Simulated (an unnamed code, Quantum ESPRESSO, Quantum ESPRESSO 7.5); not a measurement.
**1T-SnF2, 2 layers, AA' stacking in an electric field**

Aim: how 1T-SnF2, 2 layers, AA' stacking screens a field along its normal, and what the field does to its bands.

Calculated with Quantum ESPRESSO 7.5; plane-wave DFT, PBE, GBRV ultrasoft pseudopotentials (geometry and cross-check by the unnamed code with PAW datasets; geometry under PBE-D3(BJ)).

Most raw output is cut from this account.

## Step 1: Set-up

The cell holds 6 atoms: 4 F and 2 Sn. Its edges and angles: a = 2.659 Å, b = 2.659 Å, c = 24.850 Å, α = 90.0°, β = 90.0°, γ = 120.0°. It derives from SnF2. Vacuum lies along c.

This sheet is a model structure: its symmetry is held, and its stability is not tested here.

## Step 2: Geometry from the unnamed code

A relaxation in the unnamed code fixes the structure of this slab for the runs on it.

input.yaml

```yaml
crystal:
  lattice:
    - [2.658653, 0.0, 0.0]
    - [-1.3293265, 2.3024610378, 0.0]
    - [0.0, 0.0, 24.8499274576]
  atoms:
    - { symbol: F, position: [0.6666666667, 0.3333333333, 0.3420533124] }
    - { symbol: Sn, position: [0.0, 0.0, 0.3878273641] }
    - { symbol: F, position: [0.3333333333, 0.6666666667, 0.4336014158] }
    - { symbol: F, position: [0.6666666667, 0.3333333333, 0.5663985842] }
    - { symbol: Sn, position: [0.3333333333, 0.6666666667, 0.6121726359] }
    - { symbol: F, position: [0.0, 0.0, 0.6579466876] }
kpoints:
  mp_grid: { grid: [12, 12, 1] }
hamiltonian:
  xc: pbe
  dispersion: d3bj
scf:
  occupations: { method: fermi_dirac, width: 0.05 }
  convergence: { dr2_threshold: 1.0e-08 }
efield:
  axis: 3
  dipole_correction: true
  ramp_position: 0.97
  ramp_width: 0.04
relax:
  f_tol: 0.01
  cell: { fix: [c, alpha, beta] }
output:
  write_potential: true
  write_density: true
  volumetric_format: npy
```

On the command line:

```console
$ dft run input.yaml --threads 4 --pin off --max-ram 8192MiB --backend cpu --events-out ev --progress --plain --runs-dir out
```

Elapsed: 2.1 min, on 4 threads of Arm Neoverse V1, shared host; peak memory 0.7 GiB.

The steps of the relaxation (22 of 31):

| step | energy less that of the first step (eV) | largest force component (eV/Å) | pressure (GPa) | volume (Å³) |
| --- | --- | --- | --- | --- |
| 1 | 0.0000 | 15.7903 | 75.85 | 152.12 |
| 2 | -13.1157 | 7.3474 | 35.53 | 165.03 |
| 4 | -19.3470 | 0.9141 | 6.00 | 194.53 |
| 5 | -19.6810 | 0.1998 | -0.68 | 211.77 |
| 7 | -19.6964 | 0.0106 | -0.71 | 209.73 |
| 8 | -19.6965 | 0.0010 | -0.74 | 209.72 |
| 10 | -21.4224 | 0.0888 | 3.41 | 227.57 |
| 11 | -21.8721 | 0.2479 | 1.45 | 246.06 |
| 12 | -22.0881 | 0.2193 | -0.35 | 265.67 |
| 14 | -22.1268 | 0.0437 | -0.39 | 272.60 |
| 15 | -22.1457 | 0.0349 | -0.29 | 272.30 |
| 17 | -22.1432 | 0.0139 | -0.31 | 273.47 |
| 18 | -22.1436 | 0.0013 | -0.31 | 273.34 |
| 20 | -23.0216 | 0.2534 | 0.47 | 293.99 |
| 21 | -23.1383 | 0.1157 | -0.09 | 312.01 |
| 22 | -23.1642 | 0.0639 | -0.17 | 318.09 |
| 24 | -23.1722 | 0.1407 | -0.15 | 321.45 |
| 25 | -23.1763 | 0.0091 | -0.06 | 320.43 |
| 27 | -23.3664 | 0.0305 | 0.01 | 332.29 |
| 28 | -23.3647 | 0.0599 | 0.03 | 335.87 |
| 30 | -23.3652 | 0.0020 | 0.01 | 335.77 |
| 31* | -23.3853 | 0.0023 | 0.03 | 335.77 |

Relaxation steps marked * repeat the geometry before them on a plane-wave basis chosen anew for their cell, so energy and pressure can jump there. Other such steps can lie between the rows shown.

| cell as run | before | after | change |
| --- | --- | --- | --- |
| a (Å) | 2.659 | 3.950 | +48.6 % |
| b (Å) | 2.659 | 3.950 | +48.6 % |

The atoms that moved most (Å, along periodic axes as changes of fractional coordinates times the final cell, across vacuum about the mean position):

| atom | dx | dy | dz | length |
| --- | --- | --- | --- | --- |
| F6 | 0.000 | 0.000 | -1.244 | 1.244 |
| F1 | 0.000 | 0.000 | 1.229 | 1.229 |
| Sn2 | 0.000 | 0.000 | 1.014 | 1.014 |
| Sn5 | 0.000 | 0.000 | -0.971 | 0.971 |
| F4 | 0.000 | 0.000 | -0.823 | 0.823 |
| F3 | 0.000 | 0.000 | 0.796 | 0.796 |

Final coordinates:

```xyz
6
Lattice="3.9500 0.0000 0.0000 -1.9750 3.4208 0.0000 0.0000 0.0000 24.8499" Properties=species:S:1:pos:R:3
F     1.9750    1.1403    9.7288
Sn    0.0000    0.0000   10.6511
F     0.0000    2.2805   11.5712
F     1.9750    1.1403   13.2519
Sn    0.0000    2.2805   14.2412
F     0.0000    0.0000   15.1056
```

Read from the output:

```
free energy                                                      : -15284.0226 eV
Fermi energy                                                     : -1.240 eV
gap by band count                                                : 1.977 eV
symmetry operations                                              : 6
dipole along the normal                                          : -0.04110 e·Å
vacuum level at the upper face over a Fermi level inside the gap : 5.030 eV
vacuum level at the lower face over a Fermi level inside the gap : 4.480 eV
```

## Step 3: SCF with pw.x: no field

The zero-field run is the reference. tefield and dipfield are on already, so that all runs share k-points and boundary.

Level of this step: plane-wave DFT, PBE, GBRV ultrasoft pseudopotentials (Quantum ESPRESSO 7.5).

f0.in

```
&control
  prefix = 'f0'
  outdir = './out'
  pseudo_dir = './pseudo'
  calculation = 'scf'
  tprnfor = .true.
  tefield = .true.
  dipfield = .true.
/
&system
  ibrav = 0
  nat = 6
  ntyp = 2
  ecutwfc = 40
  ecutrho = 200
  occupations = 'smearing'
  smearing = 'fd'
  degauss = 0.004
  edir = 3
  emaxpos = 0.97
  eopreg = 0.04
  eamp = 0.0
/
&electrons
  conv_thr = 1e-09
  mixing_beta = 0.4
  electron_maxstep = 120
  mixing_mode = 'plain'
/
ATOMIC_SPECIES
  F   18.9984  f_pbe_v1.4.uspp.F.UPF
  Sn  118.7100  sn_pbe_v1.4.uspp.F.UPF
CELL_PARAMETERS angstrom
  3.94996046921030 -0.00000000000000 0.00000000000000
  -1.97498023460515 3.42076611028042 -0.00000000000000
  0.00000000000000 -0.00000000000000 24.84992745760000
ATOMIC_POSITIONS crystal
  F   0.666666666667 0.333333333333 0.391501855852
  Sn  0.000000000000 -0.000000000000 0.428617760411
  F   0.333333333333 0.666666666667 0.465642190270
  F   0.666666666667 0.333333333333 0.533276649074
  Sn  0.333333333333 0.666666666667 0.573087713644
  F   -0.000000000000 0.000000000000 0.607873830748
K_POINTS automatic
  12 12 1 0 0 0
```

On the command line:

```console
$ OMP_NUM_THREADS=1 mpirun -n 4 pw.x -nk 4 -in f0.in > f0.out
```

Numbers from this step:

- free energy: -6983.0105 eV
- Fermi energy: -1.254 eV
- dipole along the normal: -0.04081 e·Å
- valence top, on the run's zero: -2.269 eV
- conduction bottom, on the run's zero: -0.2897 eV
- gap by band count: 1.979 eV

The run needed 12 iterations to bring the estimated error under 1e-09 Ry; the largest force on any atom, held or free, is 0.07 eV/Å.

## Step 4: Potential by pp.x

plot_num = 11 writes the bare and Hartree potential. It leaves out exchange and correlation, which fade slowly, so it flattens close to the surface.

f0.pot.in

```
&inputpp
  prefix = 'f0'
  outdir = './out'
  filplot = 'f0.pot.dat'
  plot_num = 11
/
```

On the command line:

```console
$ OMP_NUM_THREADS=1 mpirun -n 4 pp.x -in f0.pot.in > f0.pot.out
```

Numbers from this step:

```
slope of the potential above                                          : 1.37e-5 eV/Å
upper vacuum line continued to the top atoms, over the valence top    : 6.053 eV
slope of the potential below                                          : -1.70e-5 eV/Å
lower vacuum line continued to the bottom atoms, over the valence top : 5.507 eV
vacuum level at the upper face over the valence top of the mesh       : 6.053 eV
vacuum level at the lower face over the valence top of the mesh       : 5.507 eV
```

The vacuum is flat to 0.1 meV/Å, so its level is well defined. Inside the slab the curve depends on the local part of the pseudopotentials; only the vacuum level has a meaning of its own.

## Step 5: Band structure: no field

A bands run reads the converged density and follows the path given under K_POINTS.

f0.bands.in is the input of step 3 with these lines changed:

```diff
@@ -1,7 +1,6 @@
 &control
-  prefix = 'f0'
+  prefix = 'f0.bands'
   outdir = './out'
   pseudo_dir = './pseudo'
-  calculation = 'scf'
-  tprnfor = .true.
+  calculation = 'bands'
   tefield = .true.
@@ -22,8 +21,9 @@
   eamp = 0.0
+  nbnd = 34
 /
 &electrons
-  conv_thr = 1e-09
+  conv_thr = 1e-07
   mixing_beta = 0.4
   electron_maxstep = 120
-  mixing_mode = 'plain'
+  mixing_mode = 'local-TF'
 /
@@ -43,3 +43,7 @@
   F   -0.000000000000 0.000000000000 0.607873830748
-K_POINTS automatic
-  12 12 1 0 0 0
+K_POINTS crystal_b
+4
+  0.0000000000 0.0000000000 0.0000000000 14
+  0.5000000000 0.0000000000 0.0000000000 14
+  0.3333333333 0.3333333333 0.0000000000 14
+  0.0000000000 0.0000000000 0.0000000000 1
```

On the command line:

```console
$ cp -r out/f0.save out/f0.bands.save
$ cp out/f0.xml out/f0.bands.xml
$ OMP_NUM_THREADS=1 mpirun -n 4 pw.x -nk 4 -in f0.bands.in > f0.bands.out
```

Numbers from this step:

* conduction bottom, on the run's zero: -0.2899 eV

Band numbers count within the set of bands kept for display. Electronic bands along the path, in eV, zero at the highest filled level of the SCF mesh; v1 is the highest filled band, c1 the lowest empty one:

| point | v4 | v3 | v2 | v1 | c1 | c2 | c3 | c4 |
| --- | --- | --- | --- | --- | --- | --- | --- | --- |
| Γ | -3.42 | -3.05 | -2.71 | -1.63 | 1.98 | 3.36 | 5.23 | 5.69 |
| halfway | -3.09 | -2.79 | -1.76 | -0.98 | 2.51 | 3.65 | 4.64 | 5.21 |
| M | -2.97 | -2.82 | -0.92 | -0.21 | 2.86 | 3.44 | 4.51 | 5.03 |
| halfway | -2.85 | -2.77 | -0.83 | -0.11 | 3.22 | 3.77 | 4.64 | 5.01 |
| K | -2.78 | -2.76 | -0.73 | 0.00 | 3.60 | 4.33 | 4.70 | 5.26 |
| halfway | -2.97 | -2.78 | -1.54 | -0.80 | 2.69 | 3.76 | 4.52 | 5.14 |
| Γ | -3.42 | -3.05 | -2.71 | -1.63 | 1.98 | 3.36 | 5.23 | 5.69 |

Along this path the valence top lies at K and the conduction bottom at Γ.

## Step 6: SCF with pw.x: field 0.1 V/Å

eamp is the field in Hartree atomic units (1 a.u. = 51.42 V/Å). With dipfield on, it is the field in the vacuum beside an isolated sheet. The run starts from the density of the one before.

f1.in is the input of step 3 with these lines changed:

```diff
@@ -1,3 +1,3 @@
 &control
-  prefix = 'f0'
+  prefix = 'f1'
   outdir = './out'
@@ -21,3 +21,3 @@
   eopreg = 0.04
-  eamp = 0.0
+  eamp = 0.00194469
 /
@@ -28,2 +28,3 @@
   mixing_mode = 'plain'
+  startingpot = 'file'
 /
```

On the command line:

```console
$ cp -r out/f0.save out/f1.save
$ OMP_NUM_THREADS=1 mpirun -n 4 pw.x -nk 4 -in f1.in > f1.out
```

Read from the output:

- free energy: -6983.0083 eV
- Fermi energy: -1.228 eV
- dipole along the normal: -0.001457 e·Å
- valence top, on the run's zero: -2.199 eV
- conduction bottom, on the run's zero: -0.3128 eV
- gap by band count: 1.886 eV

The dipole goes from -0.0408 to -0.0015 e Å, 0.3935 e Å per V/Å.

## Step 7: Potential by pp.x

f1.pot.in

```
&inputpp
  prefix = 'f1'
  outdir = './out'
  filplot = 'f1.pot.dat'
  plot_num = 11
/
```

On the command line:

```console
$ OMP_NUM_THREADS=1 mpirun -n 4 pp.x -in f1.pot.in > f1.pot.out
```

Read from the output:

```
slope of the potential above                                          : 0.1000 eV/Å
upper vacuum line continued to the top atoms, over the valence top    : 6.007 eV
slope of the potential below                                          : 0.09998 eV/Å
lower vacuum line continued to the bottom atoms, over the valence top : 5.450 eV
```

The slope in the vacuum is 0.100 eV/Å for an applied 0.10 V/Å, as it should be.

## Step 8: SCF with pw.x: field 0.2 V/Å

f2.in is the input of step 6 with these lines changed:

```diff
@@ -1,3 +1,3 @@
 &control
-  prefix = 'f1'
+  prefix = 'f2'
   outdir = './out'
@@ -21,3 +21,3 @@
   eopreg = 0.04
-  eamp = 0.00194469
+  eamp = 0.00388938
 /
```

On the command line:

```console
$ cp -r out/f0.save out/f2.save
$ OMP_NUM_THREADS=1 mpirun -n 4 pw.x -nk 4 -in f2.in > f2.out
```

Read from the output:

| Item | Value |
| --- | --- |
| free energy | -6983.0102 eV |
| Fermi energy | -1.207 eV |
| dipole along the normal | 0.03779 e·Å |
| valence top, on the run's zero | -2.130 eV |
| conduction bottom, on the run's zero | -0.3393 eV |
| gap by band count | 1.791 eV |

The dipole goes from -0.0408 to 0.0378 e Å, 0.3930 e Å per V/Å.

## Step 9: Electrostatic potential

f2.pot.in

```
&inputpp
  prefix = 'f2'
  outdir = './out'
  filplot = 'f2.pot.dat'
  plot_num = 11
/
```

On the command line:

```console
$ OMP_NUM_THREADS=1 mpirun -n 4 pp.x -in f2.pot.in > f2.pot.out
```

Numbers from this step:

```
slope of the potential above                                          : 0.2000 eV/Å
upper vacuum line continued to the top atoms, over the valence top    : 5.963 eV
slope of the potential below                                          : 0.2000 eV/Å
lower vacuum line continued to the bottom atoms, over the valence top : 5.394 eV
```

The slope in the vacuum is 0.200 eV/Å for an applied 0.20 V/Å, as it should be.

## Step 10: Band structure: field 0.2 V/Å

f2.bands.in is the input of step 5 with these lines changed:

```diff
@@ -1,3 +1,3 @@
 &control
-  prefix = 'f0.bands'
+  prefix = 'f2.bands'
   outdir = './out'
@@ -20,3 +20,3 @@
   eopreg = 0.04
-  eamp = 0.0
+  eamp = 0.00388938
   nbnd = 34
```

On the command line:

```console
$ cp -r out/f2.save out/f2.bands.save
$ cp out/f2.xml out/f2.bands.xml
$ OMP_NUM_THREADS=1 mpirun -n 4 pw.x -nk 4 -in f2.bands.in > f2.bands.out
```

Band numbers count within the set of bands kept for display. The electronic bands at the labelled points (eV, zero at the highest filled level of the SCF mesh; v1 is the highest filled band, c1 the lowest empty one):

| point | v4 | v3 | v2 | v1 | c1 | c2 | c3 | c4 |
| --- | --- | --- | --- | --- | --- | --- | --- | --- |
| Γ | -3.42 | -3.24 | -2.73 | -1.67 | 1.79 | 3.34 | 4.09 | 4.94 |
| halfway | -3.12 | -2.79 | -1.95 | -0.99 | 2.31 | 3.62 | 4.49 | 4.89 |
| M | -3.01 | -2.81 | -1.11 | -0.21 | 2.66 | 3.38 | 4.37 | 5.05 |
| halfway | -2.87 | -2.76 | -1.03 | -0.11 | 3.02 | 3.67 | 4.54 | 5.00 |
| K | -2.81 | -2.74 | -0.93 | 0.00 | 3.41 | 4.22 | 4.51 | 5.20 |
| halfway | -2.99 | -2.78 | -1.73 | -0.80 | 2.49 | 3.70 | 4.41 | 5.07 |
| Γ | -3.42 | -3.24 | -2.73 | -1.67 | 1.79 | 3.34 | 4.09 | 4.94 |

Upper empty bands that drop with the field can be states of the vacuum, held by the sawtooth; they depend on the cell's width.

Along this path the valence top lies at K and the conduction bottom at Γ.

## Step 11: SCF with pw.x: field 0.4 V/Å

f3.in is the input of step 8 with these lines changed:

```diff
@@ -1,3 +1,3 @@
 &control
-  prefix = 'f2'
+  prefix = 'f3'
   outdir = './out'
@@ -21,3 +21,3 @@
   eopreg = 0.04
-  eamp = 0.00388938
+  eamp = 0.00777876
 /
```

On the command line:

```console
$ cp -r out/f0.save out/f3.save
$ OMP_NUM_THREADS=1 mpirun -n 4 pw.x -nk 4 -in f3.in > f3.out
```

Numbers from this step:

| Property | Result |
| --- | --- |
| free energy | -6983.0256 eV |
| Fermi energy | -1.172 eV |
| dipole along the normal | 0.1165 e·Å |
| valence top, on the run's zero | -1.994 eV |
| conduction bottom, on the run's zero | -0.4030 eV |
| gap by band count | 1.591 eV |

The dipole goes from -0.0408 to 0.1165 e Å, 0.3932 e Å per V/Å.

## Step 12: Potential by pp.x

f3.pot.in

```
&inputpp
  prefix = 'f3'
  outdir = './out'
  filplot = 'f3.pot.dat'
  plot_num = 11
/
```

On the command line:

```console
$ OMP_NUM_THREADS=1 mpirun -n 4 pp.x -in f3.pot.in > f3.pot.out
```

Numbers from this step:

```
slope of the potential above                                          : 0.4000 eV/Å
upper vacuum line continued to the top atoms, over the valence top    : 5.876 eV
slope of the potential below                                          : 0.4000 eV/Å
lower vacuum line continued to the bottom atoms, over the valence top : 5.285 eV
```

The slope in the vacuum is 0.400 eV/Å for an applied 0.40 V/Å, as it should be.

Each curve counts from the valence top of its own run.

The runs together. Potential energy against z:

| z (Å) | potential at 0 V/Å (eV) | potential at 0.1 V/Å (eV) | potential at 0.2 V/Å (eV) | potential at 0.4 V/Å (eV) |
| --- | --- | --- | --- | --- |
| 0 | 5.64 | 5.10 | 4.56 | 3.49 |
| 1 | 5.51 | 4.58 | 3.65 | 1.79 |
| 2 | 5.51 | 4.68 | 3.85 | 2.19 |
| 3 | 5.51 | 4.78 | 4.05 | 2.59 |
| 4 | 5.51 | 4.88 | 4.25 | 2.99 |
| 5 | 5.51 | 4.98 | 4.45 | 3.39 |
| 6 | 5.51 | 5.08 | 4.65 | 3.79 |
| 7 | 5.51 | 5.18 | 4.85 | 4.19 |
| 8 | 5.47 | 5.24 | 5.01 | 4.55 |
| 9 | 4.35 | 4.20 | 4.05 | 3.77 |
| 10 | -6.40 | -6.50 | -6.61 | -6.81 |
| 11 | -8.12 | -8.21 | -8.31 | -8.50 |
| 12 | 1.87 | 1.80 | 1.73 | 1.59 |
| 13 | -0.158 | -0.183 | -0.208 | -0.258 |
| 14 | -8.12 | -8.12 | -8.12 | -8.13 |
| 15 | -5.39 | -5.39 | -5.38 | -5.36 |
| 16 | 5.39 | 5.44 | 5.50 | 5.61 |
| 17 | 6.03 | 6.17 | 6.32 | 6.61 |
| 18 | 6.05 | 6.30 | 6.54 | 7.03 |
| 19 | 6.05 | 6.40 | 6.74 | 7.43 |
| 20 | 6.05 | 6.50 | 6.94 | 7.83 |
| 21 | 6.05 | 6.60 | 7.14 | 8.23 |
| 22 | 6.05 | 6.70 | 7.34 | 8.63 |
| 23 | 6.05 | 6.80 | 7.54 | 9.03 |
| 24 | 6.05 | 6.90 | 7.74 | 9.43 |

## Step 13: Bands along a path: field 0.4 V/Å

f3.bands.in is the input of step 10 with these lines changed:

```diff
@@ -1,3 +1,3 @@
 &control
-  prefix = 'f2.bands'
+  prefix = 'f3.bands'
   outdir = './out'
@@ -20,3 +20,3 @@
   eopreg = 0.04
-  eamp = 0.00388938
+  eamp = 0.00777876
   nbnd = 34
```

On the command line:

```console
$ cp -r out/f3.save out/f3.bands.save
$ cp out/f3.xml out/f3.bands.xml
$ OMP_NUM_THREADS=1 mpirun -n 4 pw.x -nk 4 -in f3.bands.in > f3.bands.out
```

This step gave:

- conduction bottom, on the run's zero: -0.4029 eV

Band numbers count within the set of bands kept for display. Electronic bands along the path, in eV, zero at the highest filled level of the SCF mesh; v1 is the highest filled band, c1 the lowest empty one:

| point | v4 | v3 | v2 | v1 | c1 | c2 | c3 | c4 |
| --- | --- | --- | --- | --- | --- | --- | --- | --- |
| Γ | -3.40 | -3.40 | -2.74 | -1.71 | 1.59 | 2.68 | 3.33 | 4.02 |
| halfway | -3.13 | -2.79 | -2.13 | -1.00 | 2.10 | 3.47 | 3.58 | 4.35 |
| M | -3.03 | -2.79 | -1.31 | -0.21 | 2.46 | 3.29 | 4.24 | 5.06 |
| halfway | -2.90 | -2.74 | -1.22 | -0.11 | 2.82 | 3.55 | 4.46 | 4.97 |
| K | -2.84 | -2.72 | -1.12 | 0.00 | 3.21 | 4.08 | 4.32 | 5.15 |
| halfway | -3.02 | -2.77 | -1.92 | -0.80 | 2.29 | 3.61 | 3.76 | 4.33 |
| Γ | -3.40 | -3.40 | -2.74 | -1.71 | 1.59 | 2.68 | 3.33 | 4.02 |

Upper empty bands that drop with the field can be states of the vacuum, held by the sawtooth; they depend on the cell's width.

Along this path the valence top lies at K and the conduction bottom at Γ.

## Step 14: Valence density

The density shows how far the electrons spill into the vacuum.

f0.rho.in

```
&inputpp
  prefix = 'f0'
  outdir = './out'
  filplot = 'f0.rho.dat'
  plot_num = 0
/
```

On the command line:

```console
$ OMP_NUM_THREADS=1 mpirun -n 4 pp.x -in f0.rho.in > f0.rho.out
```

This step gave:

```
electrons by integration : 56.00 e
```

The valence density, planar mean oscillates, so the rows of the table below give means over windows of 1 Å about each position, cut where the curve ends. Its maxima inside the range that stand out by 2 % of the span (Å: e/Å³): 9.8: 0.759, 10.7: 0.962, 11.5: 0.762, 13.3: 0.732, 14.3: 0.969, 15.1: 0.782. Its minima: 10.1: 0.664, 11.2: 0.669, 12.4: 0.113, 13.7: 0.590, 14.8: 0.739.

Mean over planes. Table of valence density, planar mean by z; means over each step:

| z (Å) | valence density, planar mean (e/Å³) |
| --- | --- |
| 6 | 5.2e-6 |
| 7 | 1.3e-4 |
| 8 | 0.00364 |
| 9 | 0.158 |
| 10 | 0.732 |
| 11 | 0.812 |
| 12 | 0.375 |
| 13 | 0.470 |
| 14 | 0.804 |
| 15 | 0.700 |
| 16 | 0.0877 |
| 17 | 0.00220 |
| 18 | 8.2e-5 |

Valence density in the ca plane at fractional y = 0.000, with atoms of Sn and F within 0.2 Å of it. It is the smooth field of the valence electrons, not physical close to the nuclei.

Values in units of 1e0 e/Å³, 6 rows by 16 columns, each cell a mean:
```
0.0 0.0 0.0 0.0 0.0 0.0 0.0 0.2 4.7 1.7 0.0 0.0 1.3 3.3 0.1 0.0
0.0 0.0 0.0 0.0 0.0 0.0 0.0 0.1 0.3 0.2 0.0 0.1 0.2 0.2 0.0 0.0
0.0 0.0 0.0 0.0 0.0 0.0 0.0 0.1 0.1 0.1 0.1 0.2 0.2 0.1 0.0 0.0
0.0 0.0 0.0 0.0 0.0 0.0 0.0 0.1 0.1 0.1 0.1 0.2 0.2 0.1 0.0 0.0
0.0 0.0 0.0 0.0 0.0 0.0 0.0 0.1 0.9 0.4 0.0 0.1 0.3 0.4 0.0 0.0
0.0 0.0 0.0 0.0 0.0 0.0 0.0 0.3 6.6 2.6 0.0 0.0 2.2 5.7 0.1 0.0
```
Columns run along c (16.0 Å, from fractional 0.09 to 0.73 of the cell), rows up along a (3.9 Å). Atoms in or near the plane, at fractional coordinates: Sn at (0.43, 0.00), F at (0.61, 0.00).

The density integrates to 56.000 electrons, as the 56 of the input ask.

[end of part 1 of 2]

[Logs are printed without paths, hosts, clocks, repeated set-up lines and the standing remarks that a program may print on its own settings, such as how far it seeks lower states.]

[Hosts, paths, dates, database ids (printed as entryN), source tags and the programs' standing remarks are cut or masked in the printed files.]

[Maps of the electrostatic potential energy from the unnamed code leave out the sawtooth potential of an applied field or a dipole correction, so their vacuum need not be flat; planar profiles and work functions include it.]
